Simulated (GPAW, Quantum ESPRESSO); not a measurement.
**Zn K ELNES/XANES of MnZn (Pm-3m) from DFT**

Aim: the Zn K edge of MnZn (Pm-3m) by two routes, a Lanczos recursion (XSpectra) and a sum over empty bands (GPAW), to see which features are robust.

Program: Quantum ESPRESSO 7.5. Level of theory: core-hole supercells, plane-wave PAW LDA (first program; GPAW 26.7.0 follows as the second). Results are calculated unless marked as measured.

Most raw output is cut from this account.

**1. Starting point**

It takes space group Pm-3m (No. 221, cubic). The conventional cell has a = 3.070 Å, b = 3.070 Å, c = 3.070 Å, α = 90.00°, β = 90.00°, γ = 90.00°. Nearest to Zn lie 8 Mn at 2.66 Å. Mn has 8 Zn at 2.66 Å nearest. Farther neighbours are not listed.

As a file:

```cif
data_structure
_symmetry_space_group_name_H-M 'Pm-3m'
_symmetry_Int_Tables_number 221
_cell_length_a 3.0700
_cell_length_b 3.0700
_cell_length_c 3.0700
_cell_angle_alpha 90.000
_cell_angle_beta 90.000
_cell_angle_gamma 90.000
_cell_volume 28.93
loop_
_atom_site_label
_atom_site_type_symbol
_atom_site_symmetry_multiplicity
_atom_site_Wyckoff_symbol
_atom_site_fract_x
_atom_site_fract_y
_atom_site_fract_z
_atom_site_occupancy
Zn1 Zn 1 b 0.50000 0.50000 0.50000 1
Mn1 Mn 1 a 0.00000 0.00000 0.00000 1
```

**2. The field without a hole (Quantum ESPRESSO)**

The ground state comes first: it tells whether the system has a gap, which decides how the excited electron is treated.

File scf.in:

```
&control
   calculation='scf', prefix='x', pseudo_dir='../pp', outdir='tmp', tprnfor=.true.
/
&system
   ibrav=0, nat=2, ntyp=2, nbnd=20
   ecutwfc=62, ecutrho=560
   occupations='smearing', smearing='mv', degauss=0.015
   nspin=2
   starting_magnetization(2)=0.40
/
&electrons
   conv_thr=2.0e-08, electron_maxstep=120
   mixing_beta=0.3, mixing_mode='local-TF'
/
ATOMIC_SPECIES
Zn3 1.0 Zn.lda-dn-kjpaw.UPF
Mn 1.0 Mn.lda-spn-kjpaw.UPF
CELL_PARAMETERS angstrom
  3.07000000 0.00000000 0.00000000
  0.00000000 3.07000000 0.00000000
  0.00000000 0.00000000 3.07000000
ATOMIC_POSITIONS crystal
Zn3  0.50000000 0.50000000 0.50000000
Mn   0.00000000 0.00000000 0.00000000
K_POINTS automatic
9 9 9 0 0 0
```

File Zn.lda-dn-kjpaw.ld1.in:

```
&input
   title='Zn', zed=30., rel=1, iswitch=3, dft='PZ',
   config='[Ar] 4s2 4p0.3 3d9.7'
/
&inputp
   file_pseudopw='Zn.lda-dn-kjpaw.UPF', author='',
   lpaw=.true.,
   pseudotype=3,
   lloc=-1,
   rcloc=1.9,
   which_augfun='PSQ',
   rmatch_augfun_nc=.true.,
   nlcc=.true.,
   new_core_ps=.true.,
   rcore=1.0,
   tm=.true.,
   lgipaw_reconstruction=.true., use_paw_as_gipaw=.true.
/
6
4S  1  0  2.00  0.00  1.20  2.20  0.0
4S  1  0  0.00  6.10  1.20  2.20  0.0
4P  2  1  0.30  0.00  1.20  2.20  0.0
4P  2  1  0.00  6.30  1.20  2.20  0.0
3D  3  2  9.70  0.00  1.20  1.70  0.0
3D  3  2  0.00 -0.80  1.20  1.70  0.0
```

File Mn.lda-spn-kjpaw.ld1.in:

```
&input
   title='Mn', zed=25., rel=1, iswitch=3, dft='PZ',
   config='[Ar] 4s2 4p0 3d5'
/
&inputp
   file_pseudopw='Mn.lda-spn-kjpaw.UPF', author='',
   lpaw=.true.,
   pseudotype=3,
   lloc=-1,
   rcloc=1.4,
   which_augfun='PSQ',
   rmatch_augfun_nc=.true.,
   nlcc=.true.,
   new_core_ps=.true.,
   rcore=0.8,
   tm=.true.,
   lgipaw_reconstruction=.true., use_paw_as_gipaw=.true.
/
6
3S  1  0  2.00  0.00  0.65  1.40  0.0
4S  2  0  2.00  0.00  0.65  1.40  0.0
3P  2  1  6.00  0.00  0.85  1.30  0.0
4P  3  1  0.00  7.00  0.85  1.30  0.0
3D  3  2  5.00  0.00  1.00  1.55  0.0
3D  3  2  0.00  0.05  1.00  1.55  0.0
```

Launch:

```console
$ OMP_NUM_THREADS=1 mpirun --oversubscribe --bind-to none -np 4 pw.x -nk 4 -in scf.in > scf.out
```

Run time: 13 s. Hardware: 4 MPI ranks of Arm Neoverse V2, shared host; peak memory 0.12 GiB; 52 s of CPU time.

Absorbing atoms carry a label of their own (element plus a letter or digit), as the spectrum program needs them as separate species.

The mesh shows no gap, so the system is treated as a metal and the core electron is put at the Fermi level (neutral cell).

Site moments (μB): -0.05, 2.89.

**3. Spectrum without a core hole, Zn atom 1 (Quantum ESPRESSO)**

This cheap baseline ignores the attraction of the hole: it shows the absorber's empty states as they are in the ground state.

The absorber has 8 Mn at 2.66 Å and 6 Zn at 3.07 Å (cube and octahedron, as in bcc, site symmetry m-3m).

File xspectra.in:

```
&input_xspectra
   calculation='xanes_dipole', edge='K'
   prefix='x', outdir='tmp', xiabs=1, xe0=12.5831
   xonly_plot=.false., x_save_file='xanes.sav'
   xniter=3000, xcheck_conv=20, xerror=0.005
   xcoordcrys=.false., xepsilon(1)=1, xepsilon(2)=0, xepsilon(3)=0
/
&plot
   xnepoint=199, xemin=-10, xemax=45, terminator=.true., cut_occ_states=.true.
   xgamma=0.83
/
&pseudos
   filecore='../Zn.wfc'
/
&cut_occ
   cut_desmooth=0.1, cut_stepl=0.05, cut_stepu=0.05, cut_ierror=1e-5
/
8 8 8 0 0 0
```

Launch:

```console
$ OMP_NUM_THREADS=1 mpirun --oversubscribe --bind-to none -np 4 xspectra.x -nk 4 -in xspectra.in > xspectra.out
```

Wall time 37 s (4 MPI ranks); peak memory 0.12 GiB.

The Zn K spectrum, Zn atom 1, no core hole (energy from the energy zero of the input (xe0, at the border of filled and empty states); intensity scaled to a mean of 1 over the first 20 eV; the points at xe0, where the cut of filled states can leave a spike, are interpolated):

| E (eV) | intensity |
| --- | --- |
| -2.0 | 0.08 |
| -1.5 | 0.10 |
| -1.0 | 0.13 |
| -0.5 | 0.18 |
| 0.0 | 0.26 |
| 0.5 | 0.34 |
| 1.0 | 0.37 |
| 1.5 | 0.37 |
| 2.0 | 0.40 |
| 2.5 | 0.44 |
| 3.0 | 0.46 |
| 3.5 | 0.50 |
| 4.0 | 0.55 |
| 4.5 | 0.62 |
| 5.0 | 0.72 |
| 5.5 | 0.82 |
| 6.0 | 0.92 |
| 6.5 | 1.01 |
| 7.0 | 1.09 |
| 7.5 | 1.17 |
| 8.0 | 1.24 |
| 8.5 | 1.28 |
| 9.0 | 1.30 |
| 9.5 | 1.30 |
| 10.0 | 1.27 |
| 10.5 | 1.23 |
| 11.0 | 1.22 |
| 11.5 | 1.24 |
| 12.0 | 1.22 |
| 12.5 | 1.11 |
| 13.0 | 1.05 |
| 13.5 | 1.06 |
| 14.0 | 1.15 |
| 14.5 | 1.35 |
| 15.0 | 1.59 |
| 15.5 | 1.56 |
| 16.0 | 1.32 |
| 16.5 | 1.09 |
| 17.0 | 1.01 |
| 17.5 | 1.04 |
| 18.0 | 1.12 |
| 18.5 | 1.18 |
| 19.0 | 1.23 |
| 19.5 | 1.20 |
| 20.0 | 1.05 |
| 20.5 | 0.96 |
| 21.0 | 0.96 |
| 21.5 | 0.99 |
| 22.0 | 1.01 |
| 22.5 | 1.09 |
| 23.0 | 1.21 |
| 23.5 | 1.27 |
| 24.0 | 1.27 |
| 24.5 | 1.26 |
| 25.0 | 1.25 |
| 25.5 | 1.23 |
| 26.0 | 1.19 |
| 26.5 | 1.15 |
| 27.0 | 1.17 |
| 27.5 | 1.23 |
| 28.0 | 1.32 |
| 28.5 | 1.47 |
| 29.0 | 1.61 |
| 29.5 | 1.59 |
| 30.0 | 1.47 |
| 30.5 | 1.46 |
| 31.0 | 1.54 |
| 31.5 | 1.53 |
| 32.0 | 1.46 |

Main maxima below 30 eV (height): 9.4 eV (1.30), 11.7 eV (1.25), 15.3 eV (1.62), 19.2 eV (1.24), 23.6 eV (1.28) and 29.2 eV (1.63). A K edge sees empty p states on the absorber.

**4. Reference energy of the supercell (Quantum ESPRESSO)**

The photon energy needs a difference of total energies, so the cell and mesh of the coming hole run are first run without a hole.

File scf.in:

```
&control
   calculation='scf', prefix='x', pseudo_dir='../pp', outdir='tmp', tprnfor=.true.
/
&system
   ibrav=0, nat=16, ntyp=2, nbnd=149
   ecutwfc=62, ecutrho=560
   occupations='smearing', smearing='mv', degauss=0.015
   nspin=2
   starting_magnetization(2)=0.40
/
&electrons
   conv_thr=1.6e-07, electron_maxstep=120
   mixing_beta=0.3, mixing_mode='local-TF'
/
ATOMIC_SPECIES
Zn 1.0 Zn.lda-dn-kjpaw.UPF
Mn 1.0 Mn.lda-spn-kjpaw.UPF
CELL_PARAMETERS angstrom
  6.14000000 0.00000000 0.00000000
  0.00000000 6.14000000 0.00000000
  0.00000000 0.00000000 6.14000000
ATOMIC_POSITIONS crystal
Zn   0.25000000 0.25000000 0.25000000
Zn   0.25000000 0.25000000 0.75000000
Zn   0.25000000 0.75000000 0.25000000
Zn   0.75000000 0.25000000 0.25000000
Zn   0.25000000 0.75000000 0.75000000
Zn   0.75000000 0.25000000 0.75000000
Zn   0.75000000 0.75000000 0.25000000
Zn   0.75000000 0.75000000 0.75000000
Mn   0.00000000 0.00000000 0.00000000
Mn   0.00000000 0.00000000 0.50000000
Mn   0.00000000 0.50000000 0.00000000
Mn   0.50000000 0.00000000 0.00000000
Mn   0.00000000 0.50000000 0.50000000
Mn   0.50000000 0.00000000 0.50000000
Mn   0.50000000 0.50000000 0.00000000
Mn   0.50000000 0.50000000 0.50000000
K_POINTS automatic
4 4 4 0 0 0
```

Launch:

```console
$ OMP_NUM_THREADS=1 mpirun --oversubscribe --bind-to none -np 4 pw.x -nk 4 -in scf.in > scf.out
```

Run time: 7.2 min. Hardware: 4 MPI ranks; peak memory 0.76 GiB; 29 min of CPU time.

Reference energy: -642162.355 eV with the cores included.

**5. The atom with a core hole (Quantum ESPRESSO)**

The final state has one core electron fewer, so a PAW data set is made for an atom with that hole.

File Zn.lda-dn-kjpaw-1sch.ld1.in:

```
&input
   title='Zn', zed=30., rel=1, iswitch=3, dft='PZ',
   config='1s1 2s2 2p6 3s2 3p6 4s2 4p1 3d10'
/
&inputp
   file_pseudopw='Zn.lda-dn-kjpaw-1sch.UPF', author='',
   lpaw=.true.,
   pseudotype=3,
   lloc=-1,
   rcloc=1.9,
   which_augfun='PSQ',
   rmatch_augfun_nc=.true.,
   nlcc=.true.,
   new_core_ps=.true.,
   rcore=1.0,
   tm=.true.,
   zval=13,
   lgipaw_reconstruction=.true., use_paw_as_gipaw=.true.
/
6
4S  1  0  2.00  0.00  1.08  2.20  0.0
4S  1  0  0.00  6.10  1.08  2.20  0.0
4P  2  1  1.00  0.00  1.08  2.20  0.0
4P  2  1  0.00  6.30  1.08  2.20  0.0
3D  3  2  10.00  0.00  1.08  1.70  0.0
3D  3  2  0.00  -0.80  1.08  1.70  0.0
```

Launch:

```console
$ ld1.x < Zn.lda-dn-kjpaw-1sch.ld1.in > Zn.lda-dn-kjpaw-1sch.ld1.out
```

The job ended after 0.74 s (1 MPI rank; peak memory 0.12 GiB).

Removing the core electron and adding it to the valence shell costs the free atom 9675.6 eV.

**6. Supercell with XCH, Zn atom 1 (Quantum ESPRESSO)**

The holes are 6.1 Å apart. The excited electron is kept in the cell, where it fills the lowest empty states and screens the hole.

scf.in, as its differences from that of step 4:

```diff
@@ -4,3 +4,3 @@
 &system
-   ibrav=0, nat=16, ntyp=2, nbnd=149
+   ibrav=0, nat=16, ntyp=3, nbnd=151
    ecutwfc=62, ecutrho=560
@@ -8,3 +8,3 @@
    nspin=2
-   starting_magnetization(2)=0.40
+   starting_magnetization(3)=0.40
 /
@@ -15,2 +15,3 @@
 ATOMIC_SPECIES
+Zn0 1.0 Zn.lda-dn-kjpaw-1sch.UPF
 Zn 1.0 Zn.lda-dn-kjpaw.UPF
@@ -22,3 +23,3 @@
 ATOMIC_POSITIONS crystal
-Zn   0.25000000 0.25000000 0.25000000
+Zn0  0.25000000 0.25000000 0.25000000
 Zn   0.25000000 0.25000000 0.75000000
```

Launch:

```console
$ OMP_NUM_THREADS=1 mpirun --oversubscribe --bind-to none -np 4 pw.x -nk 4 -in scf.in > scf.out
```

It took 6.8 min on 4 MPI ranks; peak memory 0.78 GiB; 27 min of CPU time.

Energy with the hole: -632486.104 eV, cores included.

**7. Spectrum with XCH, Zn atom 1 (Quantum ESPRESSO)**

The Lanczos recursion gives the spectrum without computing empty bands; each polarisation needs a run of its own on the full k mesh. xe0 is set between filled and empty states, and states below it are cut, here at the Fermi level, which holds the excited electron. The file of filecore holds the core orbital, taken from the hole-free data set.

xspectra.in, as its differences from that of step 3:

```diff
@@ -2,3 +2,3 @@
    calculation='xanes_dipole', edge='K'
-   prefix='x', outdir='tmp', xiabs=1, xe0=12.5831
+   prefix='x', outdir='tmp', xiabs=1, xe0=12.7486
    xonly_plot=.false., x_save_file='xanes.sav'
@@ -17,2 +17,2 @@
 /
-8 8 8 0 0 0
+4 4 4 0 0 0
```

Launch:

```console
$ OMP_NUM_THREADS=1 mpirun --oversubscribe --bind-to none -np 4 xspectra.x -nk 4 -in xspectra.in > xspectra.out
```

It took 5.3 min on 4 MPI ranks; peak memory 0.43 GiB; 21 min of CPU time.

The Zn K spectrum, Zn atom 1, excited-electron core hole (neutral cell) (energy from the energy zero of the input (xe0, at the border of filled and empty states); intensity scaled to a mean of 1 over the first 20 eV; the points at xe0, where the cut of filled states can leave a spike, are interpolated):

| E (eV) | intensity |
| --- | --- |
| -2.0 | 0.09 |
| -1.5 | 0.11 |
| -1.0 | 0.14 |
| -0.5 | 0.20 |
| 0.0 | 0.30 |
| 0.5 | 0.39 |
| 1.0 | 0.43 |
| 1.5 | 0.45 |
| 2.0 | 0.51 |
| 2.5 | 0.56 |
| 3.0 | 0.60 |
| 3.5 | 0.65 |
| 4.0 | 0.73 |
| 4.5 | 0.86 |
| 5.0 | 1.00 |
| 5.5 | 1.14 |
| 6.0 | 1.22 |
| 6.5 | 1.31 |
| 7.0 | 1.37 |
| 7.5 | 1.40 |
| 8.0 | 1.37 |
| 8.5 | 1.31 |
| 9.0 | 1.27 |
| 9.5 | 1.22 |
| 10.0 | 1.15 |
| 10.5 | 1.10 |
| 11.0 | 1.11 |
| 11.5 | 1.08 |
| 12.0 | 1.00 |
| 12.5 | 0.96 |
| 13.0 | 1.03 |
| 13.5 | 1.15 |
| 14.0 | 1.33 |
| 14.5 | 1.40 |
| 15.0 | 1.28 |
| 15.5 | 1.06 |
| 16.0 | 0.90 |
| 16.5 | 0.87 |
| 17.0 | 0.94 |
| 17.5 | 1.05 |
| 18.0 | 1.08 |
| 18.5 | 1.04 |
| 19.0 | 0.98 |
| 19.5 | 0.88 |
| 20.0 | 0.81 |
| 20.5 | 0.83 |
| 21.0 | 0.88 |
| 21.5 | 0.92 |
| 22.0 | 0.99 |
| 22.5 | 1.13 |
| 23.0 | 1.21 |
| 23.5 | 1.19 |
| 24.0 | 1.15 |
| 24.5 | 1.09 |
| 25.0 | 1.06 |
| 25.5 | 1.03 |
| 26.0 | 1.01 |
| 26.5 | 1.06 |
| 27.0 | 1.16 |
| 27.5 | 1.31 |
| 28.0 | 1.48 |
| 28.5 | 1.51 |
| 29.0 | 1.35 |
| 29.5 | 1.19 |
| 30.0 | 1.15 |
| 30.5 | 1.23 |
| 31.0 | 1.27 |
| 31.5 | 1.24 |
| 32.0 | 1.20 |

Main maxima below 30 eV (height): 7.5 eV (1.40), 14.4 eV (1.41), 17.8 eV (1.08), 23.1 eV (1.21) and 28.3 eV (1.53). 

The total-energy difference is 9676.25 eV. One term is added: -30.82 eV, since the hole is spin-paired here and a spin-polarised one costs that much less in the free atom (computed apart). The photon energy is then 9645.43 eV. The tabulated edge of the element is 9659 eV. The functional leaves an error in such absolute values: in the free atom LDA prices this hole 19.1 eV below PBE (computed apart), and PBE is itself good to a few eV.

**8. The field without a hole (GPAW)**

The second program starts from its own ground state, on the same cell and functional.

File scf.py:

```python
import numpy as np
from ase import Atoms
from ase.parallel import parprint, paropen
from gpaw import GPAW, PW, FermiDirac, Mixer, MixerDif, setup_paths
from gpaw.test import gen
setup_paths.insert(0, '.')
gen('Zn', name='nch1s', xcname='LDA', corehole=(1, 0, 0), write_xml=True)
from gpaw.mpi import world
world.barrier()

atoms = Atoms('ZnMn',
    cell=[[3.07, 0, 0],
     [0, 3.07, 0],
     [0, 0, 3.07]],
    scaled_positions=[[0.5, 0.5, 0.5],
     [0, 0, 0]],
    magmoms=[0.0, 4.0],
    pbc=True)
atoms.calc = calc = GPAW(legacy_gpaw=True, mode=PW(500), xc='LDA', setups={0: 'nch1s'},
    kpts={'size': (8, 8, 8), 'gamma': True}, occupations=FermiDirac(0.05),
    charge=0, mixer=MixerDif(0.05, 8, 50), maxiter=150,
    convergence={'density': 0.0001}, txt='scf.txt')
energy = atoms.get_potential_energy() + calc.get_reference_energy()
ef = calc.get_fermi_level()
out = dict(energy=energy, fermi=ef, forces=atoms.get_forces().tolist(), magmoms=atoms.get_magnetic_moments().tolist())
parprint(f'all-electron energy {energy:.4f} eV, Fermi level {ef:.4f} eV')
ev = np.array([[calc.get_eigenvalues(k, s) for k in range(len(calc.get_ibz_k_points()))] for s in range(calc.get_number_of_spins())])
out['homo'], out['lumo'], out['counts'] = ev[ev < ef].max(), ev[ev > ef].min(), sorted(set((ev < ef).sum((0, 2)).tolist()))
out['filled'] = (ev[:, 0] < ef).sum(1).tolist()
import json
with paropen('out.json', 'w') as f:
    json.dump(out, f)
```

Launch:

```console
$ OMP_NUM_THREADS=1 mpirun -n 4 gpaw python scf.py
```

The mesh shows no gap, so the system is treated as a metal and the core electron is put at the Fermi level (neutral cell).

Site moments (μB): -0.07, 3.00.

**9. Spectrum without a core hole, Zn atom 1 (GPAW)**

Without a hole the spectrum is the empty density of states of the right symmetry on the absorber, weighted by matrix elements. It needs only the small cell and serves as the baseline. The data set with a hole of occupation 0 only carries the core orbital.

File xas.py:

```python
import numpy as np
from ase import Atoms
from ase.parallel import parprint, paropen
from gpaw import GPAW, PW, FermiDirac, Mixer, MixerDif, setup_paths
from gpaw.test import gen
setup_paths.insert(0, '.')
gen('Zn', name='nch1s', xcname='LDA', corehole=(1, 0, 0), write_xml=True)
from gpaw.mpi import world
world.barrier()

atoms = Atoms('ZnMn',
    cell=[[3.07, 0, 0],
     [0, 3.07, 0],
     [0, 0, 3.07]],
    scaled_positions=[[0.5, 0.5, 0.5],
     [0, 0, 0]],
    magmoms=[0.0, 4.0],
    pbc=True)
atoms.calc = calc = GPAW(legacy_gpaw=True, mode=PW(500), xc='LDA', setups={0: 'nch1s'},
    kpts={'size': (11, 11, 11), 'gamma': True}, occupations=FermiDirac(0.1),
    charge=0, mixer=MixerDif(0.05, 8, 50), maxiter=150,
    convergence={'density': 0.0001}, txt='scf.txt')
energy = atoms.get_potential_energy() + calc.get_reference_energy()
ef = calc.get_fermi_level()
out = dict(energy=energy, fermi=ef, forces=atoms.get_forces().tolist(), magmoms=atoms.get_magnetic_moments().tolist())
parprint(f'all-electron energy {energy:.4f} eV, Fermi level {ef:.4f} eV')
ev = np.array([[calc.get_eigenvalues(k, s) for k in range(len(calc.get_ibz_k_points()))] for s in range(calc.get_number_of_spins())])
out['homo'], out['lumo'], out['counts'] = ev[ev < ef].max(), ev[ev > ef].min(), sorted(set((ev < ef).sum((0, 2)).tolist()))
out['filled'] = (ev[:, 0] < ef).sum(1).tolist()

from ase.units import Ha
from gpaw.xas import dipole_matrix_elements
nb = int(calc.get_number_of_electrons() / 2) + 26
top = nb
nscf = calc.fixed_density(kpts={'size': (10, 10, 10), 'gamma': True},
    convergence={'eigenstates': 1.0}, txt='nscf.txt')
nscf.diagonalize_full_hamiltonian(nbands=nb)
cell = atoms.cell.array
ops = [cell.T @ U.T @ np.linalg.inv(cell.T) for U in nscf.wfs.kd.symmetry.op_scc]
E = np.arange(-25, 34, 0.1)
fwhm = np.interp(E, [4, 25], [1.67, 3.5])
Y, X, zero, highest = 0, 0, 1e9, 1e9
for spin in range(nscf.get_number_of_spins()):
    wfs = nscf.wfs
    A = dipole_matrix_elements(wfs.setups[0])
    eps = np.zeros((wfs.kd.nibzkpts, nb))
    d = np.zeros((3, A.shape[1], wfs.kd.nibzkpts, nb), complex)
    for kpt in wfs.kpt_u:
        if kpt.s == spin and 0 in kpt.P_ani:
            eps[kpt.k] = kpt.eps_n * Ha
            d[:, :, kpt.k] = (kpt.weight * wfs.nspins / 2) ** 0.5 * np.inner(A, kpt.P_ani[0])
    world.sum(eps)
    world.sum(d)
    T = np.einsum('amkn,bmkn->abkn', d, d.conj()).real
    T = sum(np.einsum('ai,ijkn,bj->abkn', R, T, R) for R in ops) / len(ops)
    empty = eps > ef
    zero, highest = min(zero, eps[empty].min()), min(highest, eps[:, top - 1].min())
    lines = [(eps, T, empty)] if spin == 0 else lines + [(eps, T, empty)]
for eps, T, empty in lines:
    f = np.einsum('aakn->akn', T).reshape(3, -1)
    x = eps.ravel() - zero
    w = np.interp(x, E, fwhm) / 2.35482
    g = np.exp(-0.5 * ((E[:, None] - x) / w) ** 2) / (w * (2 * np.pi) ** 0.5)
    Y = Y + (f * empty.ravel()) @ g.T
    X = X + (f * ~empty.ravel()) @ g.T
out.update(E=E.round(2).tolist(), xas=Y.tolist(), xes=X.tolist(), zero=zero, valid=highest - zero, nk=len(eps), nb=nb)
for i in range(0, len(E), 10):
    parprint(f'{E[i]:7.2f}', *(f'{v:10.3e}' for v in Y[:, i]))
import json
with paropen('out.json', 'w') as f:
    json.dump(out, f)
```

Launch:

```console
$ OMP_NUM_THREADS=1 mpirun -n 4 gpaw python xas.py
```

The Zn K spectrum, Zn atom 1, no core hole (energy from the lowest empty level; intensity scaled to a mean of 1 over the first 20 eV):

| E (eV) | intensity |
| --- | --- |
| -2.0 | 0.00 |
| -1.0 | 0.04 |
| 0.0 | 0.26 |
| 1.0 | 0.42 |
| 2.0 | 0.38 |
| 3.0 | 0.44 |
| 4.0 | 0.54 |
| 5.0 | 0.71 |
| 6.0 | 0.99 |
| 7.0 | 1.24 |
| 8.0 | 1.37 |
| 9.0 | 1.41 |
| 10.0 | 1.37 |
| 11.0 | 1.26 |
| 12.0 | 1.11 |
| 13.0 | 1.07 |
| 14.0 | 1.26 |
| 15.0 | 1.37 |
| 16.0 | 1.26 |
| 17.0 | 1.14 |
| 18.0 | 1.03 |
| 19.0 | 0.94 |
| 20.0 | 0.92 |
| 21.0 | 0.93 |
| 22.0 | 0.94 |
| 23.0 | 0.98 |
| 24.0 | 1.02 |
| 25.0 | 1.03 |
| 26.0 | 1.04 |
| 27.0 | 1.07 |
| 28.0 | 1.14 |
| 29.0 | 1.22 |
| 30.0 | 1.26 |
| 31.0 | 1.25 |
| 32.0 | 1.22 |

Main maxima below 30 eV (height): 1.0 eV (0.42), 9.0 eV (1.41) and 14.8 eV (1.37). 

The same matrix elements for filled bands give the Zn K emission of Zn atom 1 (ground-state approximation; energy from the lowest empty level, largest value 1):

| E (eV) | emission |
| --- | --- |
| -24.00 | 0.00 |
| -23.25 | 0.00 |
| -22.50 | 0.00 |
| -21.75 | 0.00 |
| -21.00 | 0.00 |
| -20.25 | 0.00 |
| -19.50 | 0.00 |
| -18.75 | 0.00 |
| -18.00 | 0.00 |
| -17.25 | 0.00 |
| -16.50 | 0.00 |
| -15.75 | 0.00 |
| -15.00 | 0.00 |
| -14.25 | 0.00 |
| -13.50 | 0.00 |
| -12.75 | 0.00 |
| -12.00 | 0.00 |
| -11.25 | 0.00 |
| -10.50 | 0.00 |
| -9.75 | 0.00 |
| -9.00 | 0.01 |
| -8.25 | 0.04 |
| -7.50 | 0.10 |
| -6.75 | 0.13 |
| -6.00 | 0.15 |
| -5.25 | 0.20 |
| -4.50 | 0.30 |
| -3.75 | 0.49 |
| -3.00 | 0.75 |
| -2.25 | 0.95 |
| -1.50 | 0.99 |
| -0.75 | 0.77 |
| 0.00 | 0.38 |
| 0.75 | 0.09 |
| 1.50 | 0.01 |
| 2.25 | 0.00 |
| 3.00 | 0.00 |

Emission maxima: -1.8 eV (1.00).

**10. Reference energy of the supercell (GPAW)**

Total energies of two programs can't be mixed, so the cell and mesh of GPAW's hole run get a reference energy of their own.

scf.py, as its differences from that of step 8:

```diff
@@ -10,12 +10,26 @@
 
-atoms = Atoms('ZnMn',
-    cell=[[3.07, 0, 0],
-     [0, 3.07, 0],
-     [0, 0, 3.07]],
-    scaled_positions=[[0.5, 0.5, 0.5],
-     [0, 0, 0]],
-    magmoms=[0.0, 4.0],
+atoms = Atoms('Zn8Mn8',
+    cell=[[6.14, 0, 0],
+     [0, 6.14, 0],
+     [0, 0, 6.14]],
+    scaled_positions=[[0.25, 0.25, 0.25],
+     [0.25, 0.25, 0.75],
+     [0.25, 0.75, 0.25],
+     [0.75, 0.25, 0.25],
+     [0.25, 0.75, 0.75],
+     [0.75, 0.25, 0.75],
+     [0.75, 0.75, 0.25],
+     [0.75, 0.75, 0.75],
+     [0, 0, 0],
+     [0, 0, 0.5],
+     [0, 0.5, 0],
+     [0.5, 0, 0],
+     [0, 0.5, 0.5],
+     [0.5, 0, 0.5],
+     [0.5, 0.5, 0],
+     [0.5, 0.5, 0.5]],
+    magmoms=[0.0, 0.0, 0.0, 0.0, 0.0, 0.0, 0.0, 0.0, 4.0, 4.0, 4.0, 4.0, 4.0, 4.0, 4.0, 4.0],
     pbc=True)
 atoms.calc = calc = GPAW(legacy_gpaw=True, mode=PW(500), xc='LDA', setups={0: 'nch1s'},
-    kpts={'size': (8, 8, 8), 'gamma': True}, occupations=FermiDirac(0.05),
+    kpts={'size': (4, 4, 4), 'gamma': True}, occupations=FermiDirac(0.1),
     charge=0, mixer=MixerDif(0.05, 8, 50), maxiter=150,
```

Launch:

```console
$ OMP_NUM_THREADS=1 mpirun -n 4 gpaw python scf.py
```

Reference energy: -642044.132 eV with the cores included.

[end of part 1 of 2]

[Logs are printed without paths, hosts, clocks, repeated set-up lines and the standing remarks that a program may print on its own settings, such as how far it seeks lower states.]

[Hosts, paths, dates, database ids (printed as entryN), source tags and the programs' standing remarks are cut or masked in the printed files.]

[Lists of maxima count a maximum above −3 eV only where it reaches 4 % of the highest in the window and stands out from its surroundings by 2 % of it (1.5 % where it reaches 55 %); shoulders and weaker maxima are passed over, and of the rest the first, up to two pre-edge ones and the few strongest are named.]
